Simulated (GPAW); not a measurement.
## Screening of a field by BiCl3 monolayer

Wanted: the out-of-plane polarisability of BiCl3 monolayer.

Program: GPAW 26.7.0. Level of theory: GPAW, PAW setups; layer in a repeated cell with vacuum, relaxation of atoms and in-plane cell, in the first sound run; inputs show where later runs differ. Results are calculated unless marked as measured.

**1. The structure**

The cell holds 8 atoms: 6 Cl and 2 Bi. Cell: a = 6.191 Å, b = 6.191 Å, c = 20.823 Å, α = 90.0°, β = 90.0°, γ = 120.0°. Vacuum lies along c.

**2. Relaxation**

The atoms are relaxed first, since the surface dipole, and with it the work function, follows the positions of the outer layers.

run.py reads:

```python
import json
import numpy as np
from ase import Atoms
from ase.filters import FrechetCellFilter
from ase.optimize import BFGS
from gpaw import GPAW, PW

slab = Atoms(
    ['Cl', 'Cl', 'Cl', 'Bi', 'Bi', 'Cl', 'Cl', 'Cl'],
    positions=[
        [3.96224, 0.00000, 9.00000],
        [-1.98112, 3.43140, 9.00000],
        [1.11438, 1.93016, 9.00000],
        [-0.00000, 3.57438, 10.41155],
        [3.09550, 1.78719, 10.41155],
        [2.22876, 0.00000, 11.82310],
        [-1.11438, 1.93016, 11.82310],
        [1.98112, 3.43140, 11.82310]],
    cell=[[6.191, 0.0, 0.0], [-3.0955, 5.36156, 0.0], [0.0, 0.0, 20.8231]],
    pbc=[True, True, True])

slab.calc = GPAW(mode=PW(600), xc='PBE', kpts={'size': (6, 6, 1), 'gamma': True},
                 occupations={'name': 'fermi-dirac', 'width': 0.05}, nbands='160%',
                 convergence={'density': 1e-05}, maxiter=200,
                 symmetry={'tolerance': 1e-3}, txt='slab.txt')
result = {}
# The in-plane cell is free; stress needs a cell that repeats along all three vectors
path = []
opt = BFGS(FrechetCellFilter(slab, mask=[1, 1, 0, 0, 0, 1]), maxstep=0.2)
opt.attach(lambda: path.append((slab.get_potential_energy(), slab.positions.tolist(), slab.get_forces().tolist())))
result['relaxed'] = bool(opt.run(fmax=0.02, steps=45))
result['path'] = path
result['cell'] = slab.cell.tolist()
print('in-plane lattice', slab.cell.cellpar().round(4)[[0, 1, 5]])
energy = slab.get_potential_energy()
fermi = slab.calc.get_fermi_level()
v = slab.calc.get_electrostatic_potential().mean((0, 1)) - fermi
n = slab.calc.get_pseudo_density().mean((0, 1))
L = slab.cell[2, 2]
z = np.arange(len(v)) * L / len(v)
low, high = slab.positions[:, 2].min(), slab.positions[:, 2].max()
below, above = np.interp([low - 6.8, high + 6.8], z, v)
slopes = [np.interp(x, z, np.gradient(v, z)) for x in (low - 6.8, high + 6.8)]
eps = np.array([[slab.calc.get_eigenvalues(k, s) for k in range(len(slab.calc.get_ibz_k_points()))]
                for s in range(slab.calc.get_number_of_spins())]) - fermi
top, bottom = eps[eps < 0].max(), eps[eps > 0].min()
dipole = slab.get_dipole_moment()[2]
print(f'energy {energy:.4f} eV, Fermi level {fermi:.4f} eV, dipole {dipole:.5f} e A')
print(f'potential 6.8 A off the faces, from the Fermi level: lower {below:.4f} eV, upper {above:.4f} eV')
print(f'slope of the potential there: lower {slopes[0]:.5f}, upper {slopes[1]:.5f} eV/A')
print(f'nearest levels on the mesh: {top:.4f} and {bottom:.4f} eV')
print('magnetic moment', round(slab.get_magnetic_moment(), 3))
result.update(energy=energy, fermi=fermi, dipole=dipole, below=below, above=above, slopes=slopes, edges=[top, bottom],
              z=z.tolist(), v=v.tolist(), n=n.tolist(), positions=slab.positions.tolist(),
              forces=slab.get_forces(apply_constraint=False).tolist(), moments=slab.get_magnetic_moments().tolist())
json.dump(result, open('result.json', 'w'))
```

The run is started by

```console
$ OMP_NUM_THREADS=1 OPENBLAS_NUM_THREADS=1 python run.py
```

The program printed:

```text
Step          Energy          fmax
BFGS:    0      -22.258787        4.715194
BFGS:    1      -24.399967        3.575693
BFGS:    2      -27.327366        1.290476
BFGS:    3      -27.591027        0.745543
BFGS:    4      -27.631746        0.537398
BFGS:    5      -27.650156        0.451528
BFGS:    6      -27.705808        0.407445
BFGS:    7      -27.799738        0.515591
BFGS:    8      -27.932479        0.517536
BFGS:    9      -28.061196        0.359458
BFGS:   10      -28.116002        0.143181
BFGS:   11      -28.121077        0.098925
BFGS:   12      -28.122036        0.094849
BFGS:   13      -28.123623        0.089742
BFGS:   14      -28.127386        0.082001
BFGS:   15      -28.135919        0.107650
BFGS:   16      -28.148393        0.092459
BFGS:   17      -28.155428        0.043902
BFGS:   18      -28.157432        0.010249
in-plane lattice [  7.1287   7.1287 120.    ]
energy -28.1574 eV, Fermi level -4.0439 eV, dipole 0.00011 e A
potential 6.8 A off the faces, from the Fermi level: lower 6.3165 eV, upper 6.3165 eV
slope of the potential there: lower -0.00000, upper 0.00000 eV/A
nearest levels on the mesh: -1.4684 and 1.8756 eV
magnetic moment 0.0
```

It took 80 min on 1 thread of Arm Neoverse V1, shared host; peak memory 1.3 GiB.

This step gave:

```
dipole along the normal                    : 1.13e-4 e·Å
levels nearest the Fermi level on the mesh : -1.468, 1.876 eV from the Fermi level
```

Table of electrostatic potential energy of an electron (without an applied field's), less the Fermi level, planar mean by z:

```tsv
z (Å)	electrostatic potential energy of an electron (without an applied field's), less the Fermi level, planar mean (eV)
0.0	6.32
0.5	6.32
1.0	6.32
1.5	6.32
2.0	6.32
2.5	6.32
3.0	6.32
3.5	6.32
4.0	6.32
4.5	6.32
5.0	6.32
5.5	6.32
6.0	6.31
6.5	6.30
7.0	6.25
7.5	5.98
8.0	4.47
8.5	-2.52
9.0	-7.44
9.5	-0.701
10.0	-4.27
10.5	-7.88
11.0	-2.09
11.5	-1.97
12.0	-8.56
12.5	1.03
13.0	5.30
13.5	6.13
14.0	6.28
14.5	6.31
15.0	6.32
15.5	6.32
16.0	6.32
16.5	6.32
17.0	6.32
17.5	6.32
18.0	6.32
18.5	6.32
19.0	6.32
19.5	6.32
20.0	6.32
20.5	6.32
```

The pseudo valence density, planar mean oscillates, so the rows of the table below give means over windows of 1 Å about each position, cut where the curve ends. Its maxima inside the range that stand out by 2 % of the span (Å: e/Å³): 9.2: 0.347, 10.4: 0.670, 11.6: 0.347. Its minima: 9.7: 0.245, 11.1: 0.245.

Table of pseudo valence density, planar mean by z; means over each step:

z (Å), pseudo valence density, planar mean (e/Å³) and a bar:
```
        5      0.000 
        6      0.000 
        7      0.006 
        8      0.136 ##########
        9      0.319 #######################
       10      0.412 ##############################
       11      0.354 ##########################
       12      0.316 #######################
       13      0.089 ######
       14      0.004 
       15      0.000 
       16      0.000
```

The relaxation lowered the energy of the cell by 5.90 eV (energies extrapolated to zero smearing; the optimiser's log prints free energies). The largest force left on a free atom is 0.0069 eV/Å.

**3. Plane waves, PBE**

With the geometry fixed, the planar mean of the potential gives the vacuum level on each side.

This step: GPAW, PAW setups; slab in vacuum (GPAW 26.7.0).

The cell differs from the one that the last finished run ended in (c 20.823 → 21.137 Å).

run.py reads:

```python
import json
import numpy as np
from ase import Atoms
from gpaw import GPAW, PW

slab = Atoms(
    ['Cl', 'Cl', 'Cl', 'Bi', 'Bi', 'Cl', 'Cl', 'Cl'],
    positions=[
        [4.50103, 0.00000, 9.00000],
        [-2.25051, 3.89801, 9.00000],
        [1.31384, 2.27563, 9.00000],
        [0.00000, 4.11577, 10.56874],
        [3.56435, 2.05788, 10.56874],
        [2.62768, -0.00000, 12.13748],
        [-1.31384, 2.27563, 12.13748],
        [2.25051, 3.89801, 12.13748]],
    cell=[[7.12871, 0.0, 0.0], [-3.56435, 6.17364, 0.0], [0.0, 0.0, 21.1375]],
    pbc=[True, True, False])

slab.calc = GPAW(mode=PW(400), xc='PBE', kpts={'size': (6, 6, 1), 'gamma': True},
                 occupations={'name': 'fermi-dirac', 'width': 0.05}, nbands='160%',
                 convergence={'density': 1e-05}, maxiter=200,
                 poissonsolver={'dipolelayer': 'xy'},
                 symmetry={'tolerance': 1e-3}, txt='slab.txt')
result = {}
energy = slab.get_potential_energy()
fermi = slab.calc.get_fermi_level()
v = slab.calc.get_electrostatic_potential().mean((0, 1)) - fermi
n = slab.calc.get_pseudo_density().mean((0, 1))
L = slab.cell[2, 2]
z = np.arange(len(v)) * L / len(v)
low, high = slab.positions[:, 2].min(), slab.positions[:, 2].max()
below, above = np.interp([low - 6.8, high + 6.8], z, v)
slopes = [np.interp(x, z, np.gradient(v, z)) for x in (low - 6.8, high + 6.8)]
eps = np.array([[slab.calc.get_eigenvalues(k, s) for k in range(len(slab.calc.get_ibz_k_points()))]
                for s in range(slab.calc.get_number_of_spins())]) - fermi
top, bottom = eps[eps < 0].max(), eps[eps > 0].min()
dipole = slab.get_dipole_moment()[2]
print(f'energy {energy:.4f} eV, Fermi level {fermi:.4f} eV, dipole {dipole:.5f} e A')
print(f'potential 6.8 A off the faces, from the Fermi level: lower {below:.4f} eV, upper {above:.4f} eV')
print(f'slope of the potential there: lower {slopes[0]:.5f}, upper {slopes[1]:.5f} eV/A')
print(f'nearest levels on the mesh: {top:.4f} and {bottom:.4f} eV')
print('magnetic moment', round(slab.get_magnetic_moment(), 3))
result.update(energy=energy, fermi=fermi, dipole=dipole, below=below, above=above, slopes=slopes, edges=[top, bottom],
              z=z.tolist(), v=v.tolist(), n=n.tolist(), positions=slab.positions.tolist(),
              forces=slab.get_forces(apply_constraint=False).tolist(), moments=slab.get_magnetic_moments().tolist())
json.dump(result, open('result.json', 'w'))
```

The program printed:

```text
energy -27.8976 eV, Fermi level -3.2237 eV, dipole -0.00042 e A
potential 6.8 A off the faces, from the Fermi level: lower 5.4616 eV, upper 5.4641 eV
slope of the potential there: lower -0.00001, upper 0.00001 eV/A
nearest levels on the mesh: -2.3245 and 1.0227 eV
magnetic moment 0.0
```

Run time: 3.2 min. Hardware: 1 thread; peak memory 0.48 GiB.

Numbers from this step:

```yaml
dipole_along_the_normal: -4.22e-4 e·Å
levels_nearest_the_fermi_level_on_the_mesh: -2.324, 1.023 eV from the Fermi level
upper_work_function: 5.464 eV
lower_work_function: 5.462 eV
upper_ionisation_energy: 7.789 eV
```

Table of electrostatic potential energy of an electron (without an applied field's), less the Fermi level, planar mean by z:

```tsv
z (Å)	electrostatic potential energy of an electron (without an applied field's), less the Fermi level, planar mean (eV)
0.0	5.46
0.5	5.46
1.0	5.46
1.5	5.46
2.0	5.46
2.5	5.46
3.0	5.46
3.5	5.46
4.0	5.46
4.5	5.46
5.0	5.46
5.5	5.46
6.0	5.46
6.5	5.45
7.0	5.42
7.5	5.26
8.0	4.37
8.5	-0.182
9.0	-9.39
9.5	-2.58
10.0	-3.17
10.5	-8.75
11.0	-4.85
11.5	-1.64
12.0	-8.54
12.5	-2.92
13.0	3.72
13.5	5.15
14.0	5.40
14.5	5.45
15.0	5.46
15.5	5.46
16.0	5.46
16.5	5.46
17.0	5.46
17.5	5.46
18.0	5.46
18.5	5.46
19.0	5.46
19.5	5.46
20.0	5.46
20.5	5.46
21.0	5.46
```

The pseudo valence density, planar mean oscillates, so the rows of the table below give means over windows of 1 Å about each position, cut where the curve ends. Its maxima inside the range that stand out by 2 % of the span (Å: e/Å³): 9.3: 0.349, 10.6: 0.670, 11.9: 0.349. Its minima: 9.9: 0.248, 11.2: 0.248.

The pseudo valence density, planar mean by z; means over each step:

```tsv
z (Å)	pseudo valence density, planar mean (e/Å³)
5	5.1e-6
6	1.3e-4
7	0.00387
8	0.0964
9	0.315
10	0.361
11	0.404
12	0.318
13	0.130
14	0.00635
15	2.1e-4
16	7.7e-6
```

The layer is gapped, so the Fermi level lies somewhere inside the gap, set by smearing and numerics, and these work functions are no property of the material; the band edges below the vacuum level are. The potential is flat to 9.5e-6 eV/Å where it is read, so the vacuum is wide enough.

**4. Field on**

A uniform field along the normal polarises the slab; the atoms stay fixed, so this is the electronic response alone.

run.py: that of step 3 with these lines changed.

```diff
@@ -4,2 +4,3 @@
 from gpaw import GPAW, PW
+from gpaw.external import ConstantElectricField
 
@@ -23,2 +24,3 @@
                  poissonsolver={'dipolelayer': 'xy'},
+                 external=ConstantElectricField(-0.2, [0, 0, 1]),
                  symmetry={'tolerance': 1e-3}, txt='slab.txt')
```

The program printed:

```text
energy -27.9180 eV, Fermi level -3.4184 eV, dipole -0.20362 e A
potential 6.8 A off the faces, from the Fermi level: lower 5.2395 eV, upper 6.0766 eV
slope of the potential there: lower -0.00001, upper 0.00001 eV/A
nearest levels on the mesh: -2.1303 and 1.2161 eV
magnetic moment 0.0
```

Elapsed: 8.1 min, on 1 thread; peak memory 0.77 GiB.

This step gave:

```yaml
dipole_along_the_normal: -0.2036 e·Å
levels_nearest_the_fermi_level_on_the_mesh: -2.130, 1.216 eV from the Fermi level
potential_below_the_slab_the_applied_field_s_own_ramp_left_out: 5.239 eV from the Fermi level
potential_above_the_slab_the_applied_field_s_own_ramp_left_out: 6.077 eV from the Fermi level
```

Electrostatic potential energy of an electron (without an applied field's), less the Fermi level, planar mean against z:

```tsv
z (Å)	electrostatic potential energy of an electron (without an applied field's), less the Fermi level, planar mean (eV)
0	5.66
1	5.24
2	5.24
3	5.24
4	5.24
5	5.24
6	5.24
7	5.21
8	4.18
9	-9.46
10	-3.07
11	-4.59
12	-8.11
13	4.29
14	6.01
15	6.07
16	6.08
17	6.08
18	6.08
19	6.08
20	6.08
21	5.82
```

Force by atom:

```tsv
atom	x (eV/Å)	y (eV/Å)	z (eV/Å)	size
Cl1	-0.017	0.000	0.049	0.051
Cl2	0.008	-0.014	0.049	0.051
Cl3	0.008	0.014	0.049	0.051
Bi4	0.000	0.000	-0.164	0.164
Bi5	0.000	0.000	-0.164	0.164
Cl6	-0.031	0.000	0.061	0.068
Cl7	0.016	-0.027	0.061	0.068
Cl8	0.016	0.027	0.061	0.068
```

The dipole is now -0.204 e Å, against -4.2e-4 in the run without a field.

**5. In a field**

run.py: that of step 4 with these lines changed.

```diff
@@ -24,3 +24,3 @@
                  poissonsolver={'dipolelayer': 'xy'},
-                 external=ConstantElectricField(-0.2, [0, 0, 1]),
+                 external=ConstantElectricField(-0.1, [0, 0, 1]),
                  symmetry={'tolerance': 1e-3}, txt='slab.txt')
```

The program printed:

```text
energy -27.9027 eV, Fermi level -3.4221 eV, dipole -0.10180 e A
potential 6.8 A off the faces, from the Fermi level: lower 5.4521 eV, upper 5.8706 eV
slope of the potential there: lower -0.00001, upper 0.00001 eV/A
nearest levels on the mesh: -2.1262 and 1.2208 eV
magnetic moment 0.0
```

The job ended after 8.1 min (1 thread; peak memory 0.77 GiB).

Numbers from this step:

```
dipole along the normal                                         : -0.1018 e·Å
levels nearest the Fermi level on the mesh                      : -2.126, 1.221 eV from the Fermi level
potential below the slab, the applied field's own ramp left out : 5.452 eV from the Fermi level
potential above the slab, the applied field's own ramp left out : 5.871 eV from the Fermi level
```

Table of electrostatic potential energy of an electron (without an applied field's), less the Fermi level, planar mean by z:

```tsv
z (Å)	electrostatic potential energy of an electron (without an applied field's), less the Fermi level, planar mean (eV)
0	5.66
1	5.45
2	5.45
3	5.45
4	5.45
5	5.45
6	5.45
7	5.42
8	4.38
9	-9.32
10	-3.02
11	-4.62
12	-8.22
13	4.11
14	5.81
15	5.87
16	5.87
17	5.87
18	5.87
19	5.87
20	5.87
21	5.74
```

Force by atom:

```tsv
atom	x (eV/Å)	y (eV/Å)	z (eV/Å)	size
Cl1	-0.0047	0.0000	0.0229	0.0234
Cl2	0.0023	-0.0041	0.0229	0.0234
Cl3	0.0024	0.0041	0.0229	0.0234
Bi4	0.0000	-0.0001	-0.0821	0.0821
Bi5	0.0000	0.0000	-0.0821	0.0821
Cl6	-0.0193	0.0000	0.0323	0.0376
Cl7	0.0096	-0.0166	0.0323	0.0376
Cl8	0.0097	0.0167	0.0323	0.0376
```

The dipole is now -0.102 e Å, against -4.2e-4 in the run without a field.

**6. Field on**

run.py: that of step 5 with these lines changed.

```diff
@@ -24,3 +24,3 @@
                  poissonsolver={'dipolelayer': 'xy'},
-                 external=ConstantElectricField(-0.1, [0, 0, 1]),
+                 external=ConstantElectricField(-0.05, [0, 0, 1]),
                  symmetry={'tolerance': 1e-3}, txt='slab.txt')
```

The program printed:

```text
energy -27.8989 eV, Fermi level -3.4230 eV, dipole -0.05090 e A
potential 6.8 A off the faces, from the Fermi level: lower 5.5575 eV, upper 5.7668 eV
slope of the potential there: lower -0.00001, upper 0.00001 eV/A
nearest levels on the mesh: -2.1251 and 1.2219 eV
magnetic moment 0.0
```

Wall time 8 min (1 thread); peak memory 0.77 GiB.

Table of electrostatic potential energy of an electron (without an applied field's), less the Fermi level, planar mean by z:

```tsv
z (Å)	electrostatic potential energy of an electron (without an applied field's), less the Fermi level, planar mean (eV)
0.0	5.66
0.5	5.56
1.0	5.56
1.5	5.56
2.0	5.56
2.5	5.56
3.0	5.56
3.5	5.56
4.0	5.56
4.5	5.56
5.0	5.56
5.5	5.56
6.0	5.56
6.5	5.55
7.0	5.52
7.5	5.36
8.0	4.48
8.5	-0.0653
9.0	-9.26
9.5	-2.43
10.0	-2.99
10.5	-8.56
11.0	-4.63
11.5	-1.40
12.0	-8.28
12.5	-2.65
13.0	4.01
13.5	5.45
14.0	5.71
14.5	5.76
15.0	5.76
15.5	5.77
16.0	5.77
16.5	5.77
17.0	5.77
17.5	5.77
18.0	5.77
18.5	5.77
19.0	5.77
19.5	5.77
20.0	5.77
20.5	5.77
21.0	5.70
```

**7. In a field**

run.py: that of step 6 with these lines changed.

```diff
@@ -24,3 +24,3 @@
                  poissonsolver={'dipolelayer': 'xy'},
-                 external=ConstantElectricField(-0.05, [0, 0, 1]),
+                 external=ConstantElectricField(0.05, [0, 0, 1]),
                  symmetry={'tolerance': 1e-3}, txt='slab.txt')
```

The program printed:

```text
energy -27.8989 eV, Fermi level -3.4231 eV, dipole 0.05090 e A
potential 6.8 A off the faces, from the Fermi level: lower 5.7670 eV, upper 5.5577 eV
slope of the potential there: lower -0.00001, upper 0.00001 eV/A
nearest levels on the mesh: -2.1250 and 1.2221 eV
magnetic moment 0.0
```

Elapsed: 8.1 min, on 1 thread; peak memory 0.77 GiB.

The electrostatic potential energy of an electron (without an applied field's), less the Fermi level, planar mean by z:

```tsv
z (Å)	electrostatic potential energy of an electron (without an applied field's), less the Fermi level, planar mean (eV)
0	5.66
1	5.77
2	5.77
3	5.77
4	5.77
5	5.77
6	5.77
7	5.73
8	4.67
9	-9.13
10	-2.95
11	-4.67
12	-8.40
13	3.83
14	5.50
15	5.56
16	5.56
17	5.56
18	5.56
19	5.56
20	5.56
21	5.62
```

**8. In a field**

run.py: that of step 7 with these lines changed.

```diff
@@ -24,3 +24,3 @@
                  poissonsolver={'dipolelayer': 'xy'},
-                 external=ConstantElectricField(0.05, [0, 0, 1]),
+                 external=ConstantElectricField(0.1, [0, 0, 1]),
                  symmetry={'tolerance': 1e-3}, txt='slab.txt')
```

The program printed:

```text
energy -27.9027 eV, Fermi level -3.4224 eV, dipole 0.10180 e A
potential 6.8 A off the faces, from the Fermi level: lower 5.8710 eV, upper 5.4524 eV
slope of the potential there: lower -0.00001, upper 0.00001 eV/A
nearest levels on the mesh: -2.1258 and 1.2211 eV
magnetic moment 0.0
```

Elapsed: 8 min, on 1 thread; peak memory 0.77 GiB.

The dipole is now 0.102 e Å, against -4.2e-4 in the run without a field.

**9. Field on**

run.py: that of step 8 with these lines changed.

```diff
@@ -24,3 +24,3 @@
                  poissonsolver={'dipolelayer': 'xy'},
-                 external=ConstantElectricField(0.1, [0, 0, 1]),
+                 external=ConstantElectricField(0.2, [0, 0, 1]),
                  symmetry={'tolerance': 1e-3}, txt='slab.txt')
```

The program printed:

```text
energy -27.9180 eV, Fermi level -3.4193 eV, dipole 0.20362 e A
potential 6.8 A off the faces, from the Fermi level: lower 6.0775 eV, upper 5.2403 eV
slope of the potential there: lower -0.00001, upper 0.00001 eV/A
nearest levels on the mesh: -2.1294 and 1.2169 eV
magnetic moment 0.0
```

It took 7.9 min on 1 thread; peak memory 0.77 GiB.

Table of electrostatic potential energy of an electron (without an applied field's), less the Fermi level, planar mean by z:

```tsv
z (Å)	electrostatic potential energy of an electron (without an applied field's), less the Fermi level, planar mean (eV)
0	5.66
1	6.08
2	6.08
3	6.08
4	6.08
5	6.08
6	6.08
7	6.04
8	4.95
9	-8.93
10	-2.88
11	-4.73
12	-8.59
13	3.54
14	5.19
15	5.24
16	5.24
17	5.24
18	5.24
19	5.24
20	5.24
21	5.49
```

The dipole is now 0.204 e Å, against -4.2e-4 in the run without a field.

(Part 1 of 2 ends here.)

[Logs are printed without paths, hosts, clocks, repeated set-up lines and the standing remarks that a program may print on its own settings, such as how far it seeks lower states.]

[Hosts, paths, dates, database ids (printed as entryN), source tags and the programs' standing remarks are cut or masked in the printed files.]
